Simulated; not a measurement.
# 2H-TaSeTe monolayer in a perpendicular field

What dipole does a perpendicular field induce in the 2H-TaSeTe monolayer? A positive field points along +c.

Method: plane-wave DFT, PBE-D3(BJ), built-in PAW (set soft_1); PAW set soft_1, in the first sound run; inputs show where later runs differ.

## 1. The starting structure

The cell holds 3 atoms: 1 Te, 1 Ta and 1 Se. Its edges and angles: a = 3.722 Å, b = 3.722 Å, c = 38.407 Å, α = 90.0°, β = 90.0°, γ = 120.0°. Vacuum lies along c.

Coordinates:

```cif
data_structure
_symmetry_space_group_name_H-M 'P 1'
_symmetry_Int_Tables_number 1
_cell_length_a 3.7223
_cell_length_b 3.7223
_cell_length_c 38.4074
_cell_angle_alpha 90.000
_cell_angle_beta 90.000
_cell_angle_gamma 120.000
_cell_volume 460.85
loop_
_atom_site_label
_atom_site_type_symbol
_atom_site_fract_x
_atom_site_fract_y
_atom_site_fract_z
_atom_site_occupancy
Te1 Te 0.33333 0.66667 0.45174 1
Ta2 Ta 0.00000 0.00000 0.50359 1
Se3 Se 0.33333 0.66667 0.54826 1
```

## 2. Relaxing the slab

The starting cell is a guess, so the in-plane lattice and the atoms are relaxed first, with the slab cut off from its images along the normal.

File input.yaml:

```yaml
crystal:
  lattice:
    - [3.72226, 0.0, 0.0]
    - [-1.86113, 3.2235717195, 0.0]
    - [0.0, 0.0, 38.4074418531]
  atoms:
    - { symbol: Te, position: [0.3333333333, 0.6666666667, 0.4517353711] }
    - { symbol: Ta, position: [0.0, 0.0, 0.5035900551] }
    - { symbol: Se, position: [0.3333333333, 0.6666666667, 0.5482646289] }
  periodic: [true, true, false]
kpoints:
  mp_grid: { grid: [12, 12, 1] }
hamiltonian:
  xc: pbe
  dispersion: d3bj
  pseudopotentials: { kind: paw, paw: { folder: soft_1 } }
scf:
  occupations: { method: fermi_dirac, width: 0.05 }
  convergence: { dr2_threshold: 1.0e-09 }
relax:
  f_tol: 0.004
  max_steps: 90
  cell: {}
output:
  write_potential: true
  write_density: true
  volumetric_format: npy
```

Command:

```sh
> dft run input.yaml --threads 4 --pin off --max-ram 6144MiB --backend cpu --events-out ev --progress --plain --runs-dir out
```

Numbers of over 12 decimals in the logs are rounded to 6 here.

The program printed:

```text
Warning: relax.cell: scf.convergence.dr2_threshold = 1e-9 eV is looser than the 1.5966452377e-10 eV advised for a relaxation that steers and ends on the stress (1e-10 eV for each atom of the cell: 3, times the square of relax.cell.stress_2d_tol = 0.05 N/m over 13.7 Å (the atoms' height at the walk's start and 5 Å past either face), 3.648e-2 GPa, over a crystal's default 0.05). What an SCF threshold leaves in a stress goes as its square root, and in the free energy as the threshold itself, and one threshold admits the most on a small cell: [figures from the program's tests cut] Set scf.convergence.dr2_threshold to 1.5966452377e-10 eV or tighter. [rest of the remark cut]
Engine: dft, aarch64-unknown-linux-gnu
Pseudopotentials: kind: paw
Pseudopotential: Te, paw, valence charge 16, recommended cutoff 420 eV (normal), soft_1/Te.paw
Pseudopotential: Ta, paw, valence charge 13, recommended cutoff 420 eV (normal), soft_1/Ta.paw
Pseudopotential: Se, paw, valence charge 16, recommended cutoff 420 eV (normal), soft_1/Se.paw
Functional definition: PBE
  parameter kappa = 0.804
  parameter beta = 0.066725
  exchange = pbe_x(kappa = kappa, mu = beta*pi^2/3)
  correlation = pbe_c(beta = beta)
Crystal: 3 atoms, lattice volume = 460.850 Å³
Basis set: ecut = 420 eV, 9033 PW (Γ), exchange–correlation on 50×50×540 points (8 copies of the dense FFT grid, shifted against one another)
Bands: 27, of which v1, the nominal top of the filled ones, is band 23 counted from 1 (22 counted from 0)
Symmetry: 6 space group operations
Space group: P3m1 (ITA 156), of the structure as read, at distance tolerance 7.7e-5 Å
k-points: 19 of 144 (time reversal used)
Non-local potential: Te, projectors of the file, l = 0: 2, l = 1: 2, l = 2: 2, l = 3: 1
Non-local potential: Ta, projectors of the file, l = 0: 3, l = 1: 2, l = 2: 2, l = 3: 1
Non-local potential: Se, projectors of the file, l = 0: 2, l = 1: 2, l = 2: 3, l = 3: 1
PAW form: soft (Blöchl's): semilocal exchange-correlation on the pseudo side does not see the compensation charge
PAW one-centre angular grid: Te, 590 points (default); XC on 64 Gauss nodes
PAW one-centre angular grid: Ta, 590 points (default); XC on 64 Gauss nodes
PAW one-centre angular grid: Se, 590 points (default); XC on 64 Gauss nodes
Initial density: superposition of atomic densities (neutral atoms: chi_scale 0, normalization atom)
Initial wavefunctions: pseudopotential atomic-orbital guess
Functional: x = pbe(κ = 0.804, μ = 0.219515), c = pbe(β = 0.066725)
SCF iter   1: F=—  HF=-22384.971331 eV  |F-HF|=—  |Δ(HF+E_count)|=         —  Δρ=1.42e-2  dr2=1.60e0  ethr=3.10e-3  ⟨swp⟩=15.5  Hψ=3512  notcnv=0
preconditioner: auto → LDOS  [metal: Δε(μ)=0.079 eV  Ē_g=7.335 eV  σ=0.050 eV  W_gap=0.36  n_scr=22 (ndim 8)  ℏωp=7.1 eV  f_vac=0.793  D(μ)=3.02/eV (n_scr^D=12)  β→1.0]
SCF iter   2: F=—  HF=-22384.646804 eV  |F-HF|=—  |Δ(HF+E_count)|=   3.25e-1  Δρ=6.73e-3  dr2=4.81e-1  ethr=3.10e-3  ⟨swp⟩=4.3  Hψ=1293  notcnv=0
SCF iter   3: F=—  HF=-22384.617599 eV  |F-HF|=—  |Δ(HF+E_count)|=   2.92e-2  Δρ=3.30e-3  dr2=1.14e-1  ethr=1.07e-3  ⟨swp⟩=3.6  Hψ=1080  notcnv=0
SCF iter   4: F=—  HF=-22384.604261 eV  |F-HF|=—  |Δ(HF+E_count)|=   1.33e-2  Δρ=1.50e-3  dr2=1.88e-2  ethr=2.52e-4  ⟨swp⟩=3.1  Hψ=903  notcnv=0
SCF iter   5: F=—  HF=-22384.599740 eV  |F-HF|=—  |Δ(HF+E_count)|=   4.52e-3  Δρ=3.14e-4  dr2=1.24e-3  ethr=4.17e-5  ⟨swp⟩=3.4  Hψ=1013  notcnv=0
SCF iter   6: F=—  HF=-22384.599654 eV  |F-HF|=—  |Δ(HF+E_count)|=   8.66e-5  Δρ=7.98e-5  dr2=3.46e-5  ethr=2.75e-6  ⟨swp⟩=3.4  Hψ=989  notcnv=0
SCF iter   7: F=—  HF=-22384.599673 eV  |F-HF|=—  |Δ(HF+E_count)|=   1.97e-5  Δρ=2.78e-5  dr2=6.14e-6  ethr=7.70e-8  ⟨swp⟩=3.5  Hψ=1070  notcnv=0
SCF iter   8: F=—  HF=-22384.599679 eV  |F-HF|=—  |Δ(HF+E_count)|=   5.57e-6  Δρ=8.50e-6  dr2=3.71e-7  ethr=1.36e-8  ⟨swp⟩=3.2  Hψ=918  notcnv=0
SCF iter   9: F=—  HF=-22384.599693 eV  |F-HF|=—  |Δ(HF+E_count)|=   1.40e-5  Δρ=2.07e-6  dr2=2.94e-8  ethr=8.25e-10  ⟨swp⟩=3.6  Hψ=1057  notcnv=0
SCF iter  10: F=—  HF=-22384.599693 eV  |F-HF|=—  |Δ(HF+E_count)|=   5.91e-8  Δρ=6.58e-7  dr2=2.11e-9  ethr=6.53e-11  ⟨swp⟩=2.9  Hψ=1029  notcnv=0
SCF iter  11: F=-22384.599693 eV  HF=-22384.599693 eV  |F-HF|=1.70e-9  |Δ(HF+E_count)|=   1.05e-8  Δρ=1.63e-7  dr2=1.60e-10  ethr=2.22e-12  ⟨swp⟩=12.6  Hψ=3861  notcnv=0
SCF 1 converged in 11 iterations: F = -22384.599693 eV  dr2 = 1.60e-10
  greatest PAW one-centre occupation: 1.000 electrons in one spin orbital (limit 2), on the Se atom at site 2 (counted from 0), in its partial waves of l = 2
relax step   1: F+E_penalty+E_count = -22384.59969309 eV  Δ(F+E_penalty+E_count) = +0.000e0 eV  max|allowed force component| = 1.888e0 eV/Å  Δτ_max = 0.0000 Å  P = -7.211 N/m  Ω = 460.850 Å³  fix = [c, alpha, beta]  reactions: c +0.000 N/m  (11 SCF iters, accepted)
Crystal: 3 atoms, lattice volume = 451.217 Å³
Basis set: ecut = 420 eV, 8817 PW (Γ), exchange–correlation on 50×50×540 points (8 copies of the dense FFT grid, shifted against one another)
Initial density: handed on by an earlier stage of this run
Initial wavefunctions: those handed on with the density
iter 1 solved again at ethr=8.09e-4 eV; its pass at ethr=3.10e-3 eV (dr2=3.64e-1 eV) is discarded
SCF iter   1: F=—  HF=-22384.996295 eV  |F-HF|=—  |Δ(HF+E_count)|=         —  Δρ=5.56e-3  dr2=3.64e-1  ethr=8.09e-4  ⟨swp⟩=2.0  Hψ=4361  notcnv=0
preconditioner: auto → LDOS  [metal: Δε(μ)=0.015 eV  Ē_g=7.419 eV  σ=0.050 eV  W_gap=0.07  n_scr=22 (ndim 8)  ℏωp=7.2 eV  f_vac=0.809  D(μ)=3.50/eV (n_scr^D=14)  β→1.0]
SCF iter   2: F=—  HF=-22384.939338 eV  |F-HF|=—  |Δ(HF+E_count)|=   5.70e-2  Δρ=2.04e-3  dr2=2.79e-2  ethr=8.09e-4  ⟨swp⟩=3.0  Hψ=795  notcnv=0
SCF iter   3: F=—  HF=-22384.940878 eV  |F-HF|=—  |Δ(HF+E_count)|=   1.54e-3  Δρ=9.44e-4  dr2=1.58e-2  ethr=6.19e-5  ⟨swp⟩=3.4  Hψ=1054  notcnv=0
SCF iter   4: F=—  HF=-22384.939134 eV  |F-HF|=—  |Δ(HF+E_count)|=   1.74e-3  Δρ=4.49e-4  dr2=4.18e-3  ethr=3.50e-5  ⟨swp⟩=3.2  Hψ=1012  notcnv=0
SCF iter   5: F=—  HF=-22384.938726 eV  |F-HF|=—  |Δ(HF+E_count)|=   4.08e-4  Δρ=1.19e-4  dr2=1.09e-4  ethr=9.28e-6  ⟨swp⟩=3.0  Hψ=839  notcnv=0
SCF iter   6: F=—  HF=-22384.938753 eV  |F-HF|=—  |Δ(HF+E_count)|=   2.71e-5  Δρ=3.31e-5  dr2=1.08e-5  ethr=2.43e-7  ⟨swp⟩=3.7  Hψ=1166  notcnv=0
SCF iter   7: F=—  HF=-22384.938756 eV  |F-HF|=—  |Δ(HF+E_count)|=   3.54e-6  Δρ=1.03e-5  dr2=9.80e-7  ethr=2.40e-8  ⟨swp⟩=2.8  Hψ=996  notcnv=0
SCF iter   8: F=—  HF=-22384.938769 eV  |F-HF|=—  |Δ(HF+E_count)|=   1.25e-5  Δρ=3.39e-6  dr2=5.28e-8  ethr=2.18e-9  ⟨swp⟩=3.0  Hψ=1103  notcnv=0
[...]
iter 1 solved again at ethr=1.04e-4 eV; its pass at ethr=3.10e-3 eV (dr2=4.67e-2 eV) is discarded
SCF iter   1: F=—  HF=-22385.072570 eV  |F-HF|=—  |Δ(HF+E_count)|=         —  Δρ=1.74e-3  dr2=5.07e-2  ethr=1.04e-4  ⟨swp⟩=3.1  Hψ=4385  notcnv=0
preconditioner: auto → LDOS  [metal: Δε(μ)=0.059 eV  Ē_g=7.670 eV  σ=0.050 eV  W_gap=0.28  n_scr=22 (ndim 8)  ℏωp=7.4 eV  f_vac=0.801  D(μ)=3.08/eV (n_scr^D=14)  β→1.0]
SCF iter   2: F=—  HF=-22385.068982 eV  |F-HF|=—  |Δ(HF+E_count)|=   3.59e-3  Δρ=1.09e-3  dr2=1.97e-2  ethr=1.04e-4  ⟨swp⟩=3.9  Hψ=1132  notcnv=0
SCF iter   3: F=—  HF=-22385.065893 eV  |F-HF|=—  |Δ(HF+E_count)|=   3.09e-3  Δρ=2.74e-4  dr2=1.42e-3  ethr=4.38e-5  ⟨swp⟩=2.6  Hψ=962  notcnv=0
SCF iter   4: F=—  HF=-22385.065790 eV  |F-HF|=—  |Δ(HF+E_count)|=   1.03e-4  Δρ=7.09e-5  dr2=5.21e-5  ethr=3.16e-6  ⟨swp⟩=3.9  Hψ=1091  notcnv=0
SCF iter   5: F=—  HF=-22385.065784 eV  |F-HF|=—  |Δ(HF+E_count)|=   5.56e-6  Δρ=2.69e-5  dr2=1.01e-5  ethr=1.16e-7  ⟨swp⟩=3.1  Hψ=1034  notcnv=0
SCF iter   6: F=—  HF=-22385.065792 eV  |F-HF|=—  |Δ(HF+E_count)|=   8.00e-6  Δρ=9.17e-6  dr2=8.77e-7  ethr=2.25e-8  ⟨swp⟩=2.4  Hψ=713  notcnv=0
SCF iter   7: F=—  HF=-22385.065805 eV  |F-HF|=—  |Δ(HF+E_count)|=   1.24e-5  Δρ=2.41e-6  dr2=7.21e-8  ethr=1.95e-9  ⟨swp⟩=3.1  Hψ=834  notcnv=0
SCF iter   8: F=—  HF=-22385.065805 eV  |F-HF|=—  |Δ(HF+E_count)|=   4.30e-8  Δρ=8.03e-7  dr2=4.74e-9  ethr=1.60e-10  ⟨swp⟩=3.4  Hψ=970  notcnv=0
SCF iter   9: F=-22385.065805 eV  HF=-22385.065805 eV  |F-HF|=3.00e-9  |Δ(HF+E_count)|=   1.78e-8  Δρ=2.62e-7  dr2=4.50e-10  ethr=2.22e-12  ⟨swp⟩=13.4  Hψ=4147  notcnv=0
SCF 3 converged in 9 iterations: F = -22385.065805 eV  dr2 = 4.50e-10
relax step   3: F+E_penalty+E_count = -22385.06580488 eV  Δ(F+E_penalty+E_count) = -1.270e-1 eV  max|allowed force component| = 1.502e-1 eV/Å  Δτ_max = 0.0782 Å  P = -0.750 N/m  Ω = 424.308 Å³  energy of the carried Pulay correction = +8.575e-4 eV  fix = [c, alpha, beta]  reactions: c -0.000 N/m  (9 SCF iters, accepted)
[...]
relax step   4: F+E_penalty+E_count = -22385.07005520 eV  Δ(F+E_penalty+E_count) = -4.250e-3 eV  max|allowed force component| = 2.335e-2 eV/Å  Δτ_max = 0.0115 Å  P = +0.137 N/m  Ω = 417.820 Å³  energy of the carried Pulay correction = +1.017e-3 eV  fix = [c, alpha, beta]  reactions: c +0.000 N/m  (8 SCF iters, accepted)
[...]
relax step   5: F+E_penalty+E_count = -22385.07012979 eV  Δ(F+E_penalty+E_count) = -7.459e-5 eV  max|allowed force component| = 4.535e-3 eV/Å  Δτ_max = 0.0007 Å  P = -0.010 N/m  Ω = 418.632 Å³  energy of the carried Pulay correction = +9.971e-4 eV  fix = [c, alpha, beta]  reactions: c -0.000 N/m  (7 SCF iters, accepted)
[...]
relax step   6: F+E_penalty+E_count = -22385.07013138 eV  Δ(F+E_penalty+E_count) = -1.584e-6 eV  max|allowed force component| = 1.623e-3 eV/Å  Δτ_max = 0.0004 Å  P = +0.002 N/m  Ω = 418.621 Å³  energy of the carried Pulay correction = +9.974e-4 eV  fix = [c, alpha, beta]  reactions: c +0.000 N/m  (5 SCF iters, accepted)
Basis set: ecut = 420 eV, 8091 PW (Γ), exchange–correlation on 48×48×540 points (8 copies of the dense FFT grid, shifted against one another)
Initial wavefunctions: pseudopotential atomic-orbital guess (no wavefunctions were taken with the density)
iter 1 solved again at ethr=1.10e-7 eV; its pass at ethr=3.10e-3 eV (dr2=4.95e-5 eV) is discarded
SCF iter   1: F=—  HF=-22385.069099 eV  |F-HF|=—  |Δ(HF+E_count)|=         —  Δρ=4.45e-5  dr2=1.47e-6  ethr=1.10e-7  ⟨swp⟩=7.7  Hψ=6348  notcnv=0
SCF iter   2: F=—  HF=-22385.069102 eV  |F-HF|=—  |Δ(HF+E_count)|=   3.05e-6  Δρ=9.31e-6  dr2=3.72e-7  ethr=3.26e-9  ⟨swp⟩=3.1  Hψ=1104  notcnv=0
SCF iter   3: F=—  HF=-22385.069102 eV  |F-HF|=—  |Δ(HF+E_count)|=   1.60e-7  Δρ=3.39e-6  dr2=1.13e-7  ethr=8.27e-10  ⟨swp⟩=3.0  Hψ=1096  notcnv=0
SCF iter   4: F=—  HF=-22385.069102 eV  |F-HF|=—  |Δ(HF+E_count)|=   3.08e-8  Δρ=8.32e-7  dr2=3.63e-9  ethr=2.51e-10  ⟨swp⟩=3.8  Hψ=1270  notcnv=0
SCF iter   5: F=-22385.069102 eV  HF=-22385.069102 eV  |F-HF|=2.20e-9  |Δ(HF+E_count)|=  2.00e-10  Δρ=2.08e-7  dr2=7.83e-10  ethr=2.22e-12  ⟨swp⟩=16.6  Hψ=4456  notcnv=0
SCF 7 converged in 5 iterations: F = -22385.069102 eV  dr2 = 7.83e-10
relax step   7: F+E_penalty+E_count = -22385.06910233 eV  Δ(F+E_penalty+E_count) = +1.029e-3 eV  max|allowed force component| = 1.986e-3 eV/Å  Δτ_max = 0.0000 Å  P = -0.000 N/m  Ω = 418.621 Å³  fix = [c, alpha, beta]  reactions: c -0.000 N/m  stress off target by 4.00e-4 N/m on what of the cell is left free  SCF on the basis re-selected at this cell (its energy is not comparable with the rows above)  (5 SCF iters)
basis re-selected at this cell: Δ(F+E_penalty+E_count) = +1.029e-3 eV, ΔP = -0.002 N/m vs the last step (what re-selecting the basis moved, of the pressure what is left beyond the Pulay correction that the steps carried, after the strain that the cell walked since its last selection, with what the two solves' SCF thresholds leave and, on support functions, any second-order correction that the steps lacked; it is no measure of the basis error at this ecutwfc). The dense FFT grid was sized anew with the basis: this SCF ran on 24×24×270 points, the steps before it on 25×25×270, so part of this shift can come from that change (see relax.cell in the input reference). [rest of the remark cut]
SCF converged after 5 iterations
Free energy (F): -22385.069102 eV
Harris-Foulkes:  -22385.069102 eV  (|F-HF|=2.20e-9)
Internal energy: -22385.043813 eV  (E = F + TS)
E sigma→0 (E₀):  -22385.056457 eV
Entropy (-TS):   -0.025290 eV (-8.430 meV/atom)
Fermi energy:    -4.981698 eV
--- Per-component energies (eV) ---
  E_band       = -1487.170399
  E_kinetic    = 676.393527
  E_local      = -135973.045528  (includes V_loc(G=0)·N_el)
  E_nonlocal   = -298.801678
  E_hartree    = 67611.612481
  E_xc         = -528.636893
  E_vxc        = -425.766163  (∫ρ·V_xc dr)
  E_paw        = -15107.092843  (= ΣΔE_a)
  E_vpaw       = -689.176491  (= ΣTr[D̂ρ^β])
  E_aug_tail   = -0.000192  (compensation charges beyond the density's cutoff)
  E_ewald      = 61235.546376
  E_disp       = -1.019062  (pairwise vdW)
  E_smearing   = -0.025290  (= −TS)
  E_closure    = -0.000000  (closes the sum)
  Σ components = -22385.069102   (vs F -22385.069102, Δ=0.00e0)
--- Forces (eV/Å), atoms counted from 1 ---
  atom   1  Te    -0.00000000     0.00000000    -0.00198733
  atom   2  Ta    -0.00000000     0.00000000     0.00097523
  atom   3  Se    -0.00000000    -0.00000000     0.00100717
  max |Σ_I F_I| component: 4.94e-6 eV/Å
--- 2D stress c σ (N/m, compression-positive) ---
       -0.000400      -0.000000      -0.000000
       -0.000000      -0.000400       0.000000
       -0.000000       0.000000      -0.000000
  P = ½ c Tr σ = -0.0004 N/m
--- Band table (eV; the first three rows and the last of 19) ---
  k-point 0: bands = [... 19 lower, -6.8678, -5.3917, -5.3917, -4.4341, -1.9214, -1.9214, -1.4908, -1.4908]
  k-point 1: bands = [... 19 lower, -6.8105, -5.5930, -5.5064, -4.4836, -2.1183, -1.9249, -1.8531, -1.5234]
  k-point 2: bands = [... 19 lower, -6.9860, -6.0364, -5.7086, -4.7200, -2.5665, -2.1086, -2.0331, -1.2505]
  k-point 18: bands = [... 19 lower, -8.2208, -7.9004, -6.6354, -4.4842, -3.1089, -1.8892, -1.2328, -0.0034]
  the weakly bound empty levels are not read free of the cell's end (no_gap_told)
--- Relaxed structure (6 steps of the walk, 6 accepted, 1 SCFs on fresh bases) ---
  F+E_penalty+E_count = -22385.06910233 eV   max|allowed force component| = 1.986e-3 eV/Å   (the final SCF, on the basis selected at the relaxed cell)
  cell:  # Å, volume = 418.6212 Å³
    - [3.547624, -1.2925641316244105e-17, 0]
    - [-1.773812, 3.072333, 0]
    - [0, 0, 38.4074418531]
  atoms:
    - { symbol: Te, position: [0.333333, 0.666667, 0.454157] }
    - { symbol: Ta, position: [0, -3.700743415524895e-17, 0.503952] }
    - { symbol: Se, position: [0.333333, 0.666667, 0.545482] }
```

Elapsed: 49 s, on 4 threads of Arm Neoverse V1, shared host; peak memory 0.84 GiB.

Relaxation path:

```csv
step,energy less that of the first step (eV),largest force component (eV/Å),volume (Å³)
1,0.0000,1.8877,460.85
2,-0.3391,0.5911,451.22
3,-0.4661,0.1502,424.31
4,-0.4704,0.0233,417.82
5,-0.4704,0.0045,418.63
6,-0.4704,0.0016,418.62
7*,-0.4694,0.0020,418.62
```

Relaxation steps marked * repeat the geometry before them on a plane-wave basis chosen anew for their cell, so energy and pressure can jump there.

The run keeps the 6 symmetry operations that it works with, so distortions that break them were not tested.

```
cell as run  before  after  change
      a (Å)   3.722  3.548  -4.7 %
      b (Å)   3.722  3.548  -4.7 %
```

The atoms that moved most (Å, along periodic axes as changes of fractional coordinates times the final cell, across vacuum about the mean position):

```csv
atom,dx,dy,dz,length
Se3,0.000,0.000,-0.107,0.107
Te1,0.000,0.000,0.093,0.093
Ta2,0.000,0.000,0.014,0.014
```

Final coordinates:

```xyz
3
Lattice="3.5476 0.0000 0.0000 -1.7738 3.0723 0.0000 0.0000 0.0000 38.4074" Properties=species:S:1:pos:R:3
Te    0.0000    2.0482   17.4430
Ta    0.0000    0.0000   19.3555
Se    0.0000    2.0482   20.9506
```

This step gave:

```
energy at zero smearing : -22385.0565 eV
```

The lattice constant a goes from 3.722 to 3.548 Å.

(Part 1 of 4 ends here.)

[Logs are printed without paths, hosts, clocks, repeated set-up lines and the standing remarks that a program may print on its own settings, such as how far it seeks lower states.]

[Hosts, paths, dates, database ids (printed as entryN), source tags and the programs' standing remarks are cut or masked in the printed files.]

[Maps of the electrostatic potential energy from the program leave out the sawtooth potential of an applied field or a dipole correction, so their vacuum need not be flat; planar profiles and work functions include it.]
